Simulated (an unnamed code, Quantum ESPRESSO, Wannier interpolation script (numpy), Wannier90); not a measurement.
## Spin Hall response of 1T WTe2 monolayer

Wanted: a Wannier model of 1T WTe2 monolayer with spin–orbit coupling and its spin Hall conductivity.

Main program and level: unnamed code; PBE, plane waves, spinors with spin–orbit coupling; Wannier interpolation.

## Step 1: The starting structure

The cell holds 3 atoms: 1 W and 2 Te. Its edges and angles: a = 4.116 Å, b = 4.116 Å, c = 16.460 Å, α = 90.0°, β = 90.0°, γ = 120.0°. own sheet built from covalent radii, 13 A of vacuum; start for a relaxation. Vacuum lies along c.

 

## Step 2: Coarse relaxation

The built sheet is only a guess, so atoms and in-plane cell are relaxed first, cheaply: no spin–orbit coupling and a coarse mesh. The height of the cell is held.

input.yaml

```yaml
crystal:
  lattice:
    - [4.116, 0.0, 0.0]
    - [-2.058, 3.564561, 0.0]
    - [0.0, 0.0, 16.46]
  atoms:
    - { symbol: W, position: [0.0, 0.0, 0.5] }
    - { symbol: Te, position: [0.33333333, 0.66666667, 0.60516556] }
    - { symbol: Te, position: [0.66666667, 0.33333333, 0.39483444] }
kpoints:
  mp_grid: { grid: [5, 5, 1] }
scf:
  occupations: { method: fermi_dirac, width: 0.05 }
  max_iter: 100
  lower_state_search: "off"
hamiltonian:
  xc: pbe
  pseudopotentials: { kind: paw, paw: { folder: soft_1 } }
relax:
  adjacent_minimum: "off"
  f_tol: 0.05
  max_steps: 40
  cell: { fix: [c, alpha, beta] }
```

Started as:

```bash
> dft run input.yaml --threads 4 --pin off --max-ram 10240MiB --backend cpu --events-out ev --progress --plain --runs-dir out
```

Numbers of over 12 decimals in the logs are rounded to 6 here.

What it wrote:

```text
Engine: dft, aarch64-unknown-linux-gnu
Pseudopotentials: kind: paw
Pseudopotential: W, paw, valence charge 14, recommended cutoff 420 eV (normal), soft_1/W.paw
Pseudopotential: Te, paw, valence charge 16, recommended cutoff 420 eV (normal), soft_1/Te.paw
Functional definition: PBE
  parameter kappa = 0.804
  parameter beta = 0.066725
  exchange = pbe_x(kappa = kappa, mu = beta*pi^2/3)
[...]
F+E_penalty+E_count = -24345.66631030 eV   max|allowed force component| = 1.351e-3 eV/Å   (the final SCF, on the basis selected at the relaxed cell)
  cell:  # Å, volume = 178.6771 Å³
    - [3.540416, 0, 0]
    - [-1.770208, 3.066090, 0]
    - [0, 0, 16.46]
  atoms:
    - { symbol: W, position: [0, 0, 0.500000] }
    - { symbol: Te, position: [0.333333, 0.666667, 0.611662] }
    - { symbol: Te, position: [0.666667, 0.333333, 0.388338] }
[key lines of the parts left out:]
SCF converged after 7 iterations
Free energy (F): -24345.666310 eV
Fermi energy:    3.200114 eV
P = ⅓ Tr σ = -0.0095 GPa (-0.095 kbar)
```

The job ended after 5.2 s (4 threads of Arm Neoverse V1, shared host; peak memory 0.51 GiB; 17 s of CPU time).

The steps of the relaxation:

```
step  energy less that of the first step (eV)  largest force component (eV/Å)  pressure (GPa)  volume (Å³)
   1                                   0.0000                          1.5098           -4.77       241.50
   2                                  -0.5853                          0.7452           -0.66       225.31
   3                                  -1.0076                          0.3378           -0.77       202.68
   4                                  -1.2001                          0.0161           -0.23       181.75
   5                                  -1.2038                          0.0029            0.13       177.32
   6                                  -1.2044                          0.0002            0.00       178.68
  7*                                  -1.2014                          0.0014           -0.01       178.68
```

Relaxation steps marked * repeat the geometry before them on a plane-wave basis chosen anew for their cell, so energy and pressure can jump there.

The run keeps the 12 symmetry operations that it works with, so distortions that break them were not tested.

```
cell as run  before  after   change
      a (Å)   4.116  3.540  -14.0 %
      b (Å)   4.116  3.540  -14.0 %
```

The atoms that moved most (Å, along periodic axes as changes of fractional coordinates times the final cell, across vacuum about the mean position):

```
atom     dx     dy      dz  length
 Te3  0.000  0.000  -0.107   0.107
 Te2  0.000  0.000   0.107   0.107
```

Final coordinates:

```
W Te
1.0
     3.54042    0.00000    0.00000
    -1.77021    3.06609    0.00000
     0.00000    0.00000   16.46000
W Te
1 2
Direct
  0.00000 0.00000 0.50000
  0.33333 0.66667 0.61166
  0.66667 0.33333 0.38834
```

## Step 3: Relaxation

A finer mesh and a tighter force limit carry the relaxation on; a new start also renews the basis for the changed cell.

input.yaml, the sections that differ from step 2:

```yaml
crystal:
  lattice:
    - [3.5404155903, 0.0, 0.0]
    - [-1.7702077952, 3.0660898412, 0.0]
    - [0.0, 0.0, 16.46]
  atoms:
    - { symbol: W, position: [0.0, 0.0, 0.5] }
    - { symbol: Te, position: [0.3333333333, 0.6666666667, 0.6116615522] }
    - { symbol: Te, position: [0.6666666667, 0.3333333333, 0.3883384478] }
kpoints:
  mp_grid: { grid: [8, 8, 1] }
relax:
  adjacent_minimum: "off"
  f_tol: 0.01
  max_steps: 60
  cell: { fix: [c, alpha, beta] }
# scf, hamiltonian: as in step 2
```

What it wrote:

```text
[...]
Crystal: 3 atoms, lattice volume = 178.677 Å³
Basis set: ecut = 420 eV, 3469 PW (Γ), exchange–correlation on 48×48×240 points (8 copies of the dense FFT grid, shifted against one another)
Bands: 28, of which v1, the nominal top of the filled ones, is band 23 counted from 1 (22 counted from 0)
Symmetry: 12 space group operations
[...]
k-points: 10 of 64
[...]
-0.000000       0.000000      -0.008791
  P = ⅓ Tr σ = -0.0032 GPa (-0.032 kbar)
--- Relaxed structure (4 steps of the walk, 3 accepted, 1 SCFs on fresh bases) ---
[...]
cell:  # Å, volume = 176.0613 Å³
    - [3.514404, 2.865546918146263e-11, 0]
    - [-1.757202, 3.043563, 0]
    - [0, 0, 16.46]
  atoms:
    - { symbol: W, position: [0, 0, 0.500000] }
    - { symbol: Te, position: [0.333333, 0.666667, 0.613054] }
    - { symbol: Te, position: [0.666667, 0.333333, 0.386946] }
[key lines of the parts left out:]
SCF converged after 5 iterations
Free energy (F): -24345.648987 eV
Fermi energy:    3.451913 eV
```

It took 4.2 s on 4 threads; peak memory 0.47 GiB.

Relaxation path:

```csv
step,energy less that of the first step (eV),largest force component (eV/Å),pressure (GPa),volume (Å³)
1,0.0000,0.1024,0.05,178.68
2,0.0005,0.2158,-0.48,176.00
3,-0.0032,0.0043,-0.05,176.88
4,-0.0035,0.0027,0.00,176.06
5*,-0.0032,0.0026,0.00,176.06
```

Relaxation steps marked * repeat the geometry before them on a plane-wave basis chosen anew for their cell, so energy and pressure can jump there. Relaxation step 2 was tried and not accepted.

Forces are held to the 12 operations that the run works with; a distortion that breaks them can't arise in this run.

```csv
cell as run,before,after,change
a (Å),3.540,3.514,-0.7 %
b (Å),3.540,3.514,-0.7 %
```

The atoms that moved most (Å, along periodic axes as changes of fractional coordinates times the final cell, across vacuum about the mean position):

| atom | dx | dy | dz | length |
| --- | --- | --- | --- | --- |
| Te3 | 0.000 | 0.000 | -0.023 | 0.023 |
| Te2 | 0.000 | 0.000 | 0.023 | 0.023 |

Final coordinates:

```
W Te
1.0
     3.51440    0.00000    0.00000
    -1.75720    3.04356    0.00000
     0.00000    0.00000   16.46000
W Te
1 2
Direct
  0.00000 0.00000 0.50000
  0.33333 0.66667 0.61305
  0.66667 0.33333 0.38695
```

## Step 4: The state with spin–orbit coupling

Without spin–orbit coupling the spin Hall conductivity of a non-magnetic crystal vanishes, so the run uses two-component states. It also sets the energy scale for the windows of the Wannier step. A path through the zone is solved too, as a test for the model.

input.yaml

```yaml
crystal:
  lattice:
    - [3.5144039716, 0.0, 0.0]
    - [-1.7572019858, 3.0435631186, 0.0]
    - [0.0, 0.0, 16.46]
  atoms:
    - { symbol: W, position: [0.0, 0.0, 0.5] }
    - { symbol: Te, position: [0.3333333333, 0.6666666667, 0.6130543236] }
    - { symbol: Te, position: [0.6666666667, 0.3333333333, 0.3869456764] }
kpoints:
  mp_grid: { grid: [7, 7, 1] }
  band_path:
    path:
      - [0.0, 0.0, 0.0]
      - [0.5, 0.0, 0.0]
      - [0.3333333333, 0.3333333333, 0.0]
      - [0.0, 0.0, 0.0]
    npoints: 15
scf:
  occupations: { method: fermi_dirac, width: 0.05 }
  n_extra_bands: 12
  max_iter: 120
  lower_state_search: "off"
hamiltonian:
  xc: pbe
  pseudopotentials: { kind: paw_fr, paw: { folder: soft_1 } }
magnetization:
  noncollinear: true
  spin_orbit: true
output:
  write_bands: true
  eigenvalues: true
checkpoint:
  write: ck
```

What it wrote:

```text
[...]
non-collinear run that drives no moment, with spin-orbit: no starting moment large enough to seed its density (crystal.atoms[].spin), no starting occupations that ask for one, no magnetisation constraint and no magnetic field, so the semilocal B_xc is pinned to zero
Crystal: 3 atoms, lattice volume = 176.061 Å³
Basis set: ecut = 420 eV, 3421 PW (Γ)
Bands: 58, of which v1, the nominal top of the filled ones, is band 46 counted from 1 (45 counted from 0)
Symmetry: 12 space group operations + 12 with time reversal
[...]
k-points: 8 of 49
Projection manifold: j_resolved (fully-relativistic pseudo-atomic orbitals)
[...]
SCF iter   1: F=—  HF=-24376.108804 eV  |F-HF|=—  |Δ(HF+E_count)|=         —  Δρ=1.85e-2  dr2=2.29e0  dr2_m=0.00e0 (ungated)  ethr=3.10e-3  |M|=0.00e0 ∫|m|=0.00e0 μB  |m|>n=0.0e0 m-floor=0.0e0 τ_xc=0.0e0  β_m=1.00  ⟨swp⟩=9.8  Hψ=1282  notcnv=0  defer=8
[...]
spin=Noncollinear: LDOS preconditioning applied to the charge; magnetization (m_x, m_y, m_z) channels mix plain (no charge-response kernel on spin).
SCF iter   2: F=—  HF=-24376.294579 eV  |F-HF|=—  |Δ(HF+E_count)|=   1.86e-1  Δρ=1.92e-2  dr2=4.46e0  dr2_m=0.00e0 (ungated)  ethr=3.10e-3  |M|=0.00e0 ∫|m|=0.00e0 μB  |m|>n=0.0e0 m-floor=0.0e0 τ_xc=0.0e0  β_m=0.75  ⟨swp⟩=5.2  Hψ=579  notcnv=0  defer=26
[...]
SCF iter   8: F=-24375.719073 eV  HF=-24375.719073 eV  |F-HF|=6.73e-10  |Δ(HF+E_count)|=   4.03e-8  Δρ=1.35e-6  dr2=4.57e-9  dr2_m=0.00e0 (ungated)  ethr=2.17e-10  |M|=0.00e0 ∫|m|=0.00e0 μB  |m|>n=0.0e0 m-floor=0.0e0 τ_xc=0.0e0  ⟨swp⟩=3.6  Hψ=552  notcnv=0
SCF 1 converged in 8 iterations: F = -24375.719073 eV  dr2 = 4.57e-9
[...]
NSCF: frozen V_eff on 46 k-points
SCF converged after 8 iterations
Magnetization: |M| = 0.0000 μB,  M = (+0.0000, +0.0000, +0.0000) μB
Absolute magnetization: 0.0000 μB (∫|m|)
  site 0: m = (+0.0000, +0.0000, +0.0000) μB, |m| = 0.0000 μB  (R = 1.14 Å)
  site 1: m = (+0.0000, +0.0000, +0.0000) μB, |m| = 0.0000 μB  (R = 1.14 Å)
  site 2: m = (+0.0000, +0.0000, +0.0000) μB, |m| = 0.0000 μB  (R = 1.14 Å)
Free energy (F): -24375.719073 eV
[...]
Internal energy: -24375.712180 eV  (E = F + TS)
E sigma→0 (E₀):  -24375.715627 eV
Entropy (-TS):   -0.006893 eV (-2.298 meV/atom)
Fermi energy:    3.540509 eV
[...]
--- Band table (eV; the first three rows and the last of 8) ---
  k-point 0: bands = [... 42 lower, 2.8542, 2.8542, 2.8576, 2.8576, 4.2038, 4.2038, 5.0277, 5.0277, ... 8 higher]
  k-point 1: bands = [... 42 lower, 2.3180, 2.3180, 2.4731, 2.4731, 3.9816, 3.9816, 4.8285, 4.8285, ... 8 higher]
  k-point 2: bands = [... 42 lower, 1.8255, 1.8255, 2.3047, 2.3047, 3.9543, 3.9543, 4.6232, 4.6232, ... 8 higher]
  k-point 7: bands = [... 42 lower, 0.2321, 0.2321, 3.4103, 3.4103, 3.6877, 3.6877, 4.5856, 4.5856, ... 8 higher]
```

It took 26 s on 4 threads; peak memory 0.99 GiB; 1.7 min of CPU time.

This step gave:

```yaml
fermi_energy: 3.541 eV
```

The run, held to time reversal, converged; its Fermi energy lies at 3.54 eV on this program's zero.

## Step 5: Topological invariants

The run restarts from the converged density, follows the filled states over planes of the zone, and reads parities where the symmetry of the state allows it.

input.yaml, the sections that differ from step 4:

```yaml
kpoints:
  mp_grid: { grid: [7, 7, 1] }
checkpoint:
  read: ck
output:
  topological_invariants: true
# crystal, scf, hamiltonian, magnetization: as in step 4
```

What it wrote:

```text
[...]
Crystal: 3 atoms, lattice volume = 176.061 Å³
Basis set: ecut = 420 eV, 3421 PW (Γ)
Bands: 58, of which v1, the nominal top of the filled ones, is band 46 counted from 1 (45 counted from 0)
Symmetry: 12 space group operations + 12 with time reversal
[...]
k-points: 8 of 49
[...]
--- Topological invariants of the lowest 46 bands, as many as the electrons (of this functional, at the state reached) ---
  two sampled axes: the sheet's index is ν = 0
  bands 46 and 47 are separated throughout the plane, as estimated from the states at the SCF's k-points
  smallest direct gap kept (no minimum is searched for): 0.1435 eV, known to 7.6e-4 eV, at k = (0.3319, 0.3319, 0.0000) in reciprocal vectors
  plane       ν
  k3 = 0      0
[key lines of the parts left out:]
Converged-ψ floor refinement (derivative, response, wavefunction or occupation consumer): ⟨swp⟩=7.8  Hψ=2007  notcnv=0
SCF converged after 3 iterations
Magnetization: |M| = 0.0000 μB,  M = (+0.0000, +0.0000, +0.0000) μB
Free energy (F): -24375.719073 eV
Fermi energy:    3.540577 eV
```

The job ended after 33 s (4 threads; peak memory 1.2 GiB; 2.1 min of CPU time).

Planes of the zone:

```
normal   place  result
    b3  centre   ν = 0
```

Odd-parity filled bands at the time-reversal-invariant points:

```
              k  odd bands
(0.0, 0.0, 0.0)         20
(0.0, 0.5, 0.0)         24
(0.5, 0.0, 0.0)         24
(0.5, 0.5, 0.0)         24
```

The Z₂ index is 0: no edge states are protected by time reversal. But these bands overlap the next ones in energy by 0.07 eV, so the system conducts: the index belongs to the lowest 46 bands, and no quantised response follows.

## Step 6: Overlaps and projections

Hall sums need up to millions of k-points, far too many to solve directly. Wannier functions carry the Hamiltonian from a coarse mesh to any point. States in the frozen window are kept exactly on the mesh, and the wide outer window gives the s and p orbitals states to project on.

Trial orbitals: W 6s, W 5d, Te 5s and Te 5p (28 spinor functions). The windows are counted from the Fermi energy of the run before: outer to 10.0 eV above it, frozen to 2.9 eV.

input.yaml: that of step 5 with these lines changed.

```diff
@@ -25,2 +25,10 @@
 output:
-  topological_invariants: true
+  wannier:
+    kmesh: [5, 5, 1]
+    projections:
+      - { species: W, l: s, shell: 6 }
+      - { species: W, l: d, shell: 5 }
+      - { species: Te, l: s, shell: 5 }
+      - { species: Te, l: p, shell: 5 }
+    seedname: w
+    disentanglement: { window: [-10.36, 13.54], frozen_window: [-10.36, 6.48] }
```

What it wrote:

```text
[...]
Crystal: 3 atoms, lattice volume = 176.061 Å³
Basis set: ecut = 420 eV, 3421 PW (Γ)
Bands: 58, of which v1, the nominal top of the filled ones, is band 46 counted from 1 (45 counted from 0)
Symmetry: 12 space group operations + 12 with time reversal
[...]
k-points: 8 of 49
Projection manifold: j_resolved (fully-relativistic pseudo-atomic orbitals)
[...]
SCF iter   3: F=-24375.719073 eV  HF=-24375.719073 eV  |F-HF|=2.58e-9  |Δ(HF+E_count)|=   1.59e-8  Δρ=1.36e-6  dr2=3.68e-9  dr2_m=0.00e0 (ungated)  ethr=4.69e-11  |M|=0.00e0 ∫|m|=0.00e0 μB  |m|>n=0.0e0 m-floor=0.0e0 τ_xc=0.0e0  ⟨swp⟩=1.0  Hψ=670  notcnv=0
SCF 1 converged in 3 iterations: F = -24375.719073 eV  dr2 = 3.68e-9
[...]
WARN: eigensolver did not converge (k=0): 2 band(s) unlocked after 20 sweeps at ethr=2.76e-12 eV (storage-precision floor; scheduled 1.00e-12 eV) (lowest unlocked band 54, counted from 0; max residual 2.11e-5 eV among the unlocked bands, 2.11e-5 eV over every band; other slots of this pass that fall short are told together in one closing line; warning suppressed until the next SCF loop or pass starts)
WARN: eigensolver did not converge in 7 slots of this pass, the one above among them; of largest residual over every band (k=4): 4 band(s) unlocked (lowest unlocked band 54, counted from 0; max residual 1.19e-3 eV among the unlocked bands, 1.19e-3 eV over every band); of lowest unlocked band (k=0): band 54
the Wannier pass solved 7 of the 25 points of its mesh, and has the states at the others by symmetry: states obtained by the crystal's operations at points that were solved too leave a residual of 4.28e-13 eV (read by the count's bands and the next), within 1.11e-5 eV
[...]
SCF converged after 3 iterations
Magnetization: |M| = 0.0000 μB,  M = (+0.0000, +0.0000, +0.0000) μB
Absolute magnetization: 0.0000 μB (∫|m|)
  site 0: m = (+0.0000, +0.0000, +0.0000) μB, |m| = 0.0000 μB  (R = 1.14 Å)
  site 1: m = (+0.0000, +0.0000, +0.0000) μB, |m| = 0.0000 μB  (R = 1.14 Å)
  site 2: m = (+0.0000, +0.0000, +0.0000) μB, |m| = 0.0000 μB  (R = 1.14 Å)
Free energy (F): -24375.719073 eV
[...]
Internal energy: -24375.712180 eV  (E = F + TS)
E sigma→0 (E₀):  -24375.715627 eV
Entropy (-TS):   -0.006893 eV (-2.298 meV/atom)
Fermi energy:    3.540577 eV
[...]
--- Band table (eV; the first three rows and the last of 8) ---
  k-point 0: bands = [... 42 lower, 2.8542, 2.8542, 2.8576, 2.8576, 4.2039, 4.2039, 5.0278, 5.0278, ... 8 higher]
  k-point 1: bands = [... 42 lower, 2.3180, 2.3180, 2.4731, 2.4731, 3.9816, 3.9816, 4.8286, 4.8286, ... 8 higher]
  k-point 2: bands = [... 42 lower, 1.8256, 1.8256, 2.3048, 2.3048, 3.9543, 3.9543, 4.6233, 4.6233, ... 8 higher]
  k-point 7: bands = [... 42 lower, 0.2321, 0.2321, 3.4103, 3.4103, 3.6878, 3.6878, 4.5856, 4.5856, ... 8 higher]
```

Elapsed: 22 s, on 4 threads; peak memory 0.89 GiB.

The run warns that some states missed the solver's threshold; the test on the path below shows whether that reached the model.

The run wrote the overlaps, projections and energies for the next step.

(Continued in part 2 of 2.)

[Logs and program files are shortened in this print: banners, set-up blocks, solver, clock and traceback lines can be left out without a mark of their own.]

[Logs are printed without paths, hosts, clocks, repeated set-up lines and the standing remarks that a program may print on its own settings, such as how far it seeks lower states.]

[Hosts, paths, dates, database ids (printed as entryN), source tags and the programs' standing remarks are cut or masked in the printed files.]

[Where a cell is said to come from a database of computed structures, the database is the Materials Project.]

[Lattice constants of own cells that a recipe calls measured were typed without a cited source.]

[This study's Quantum ESPRESSO runs used version 7.5.]
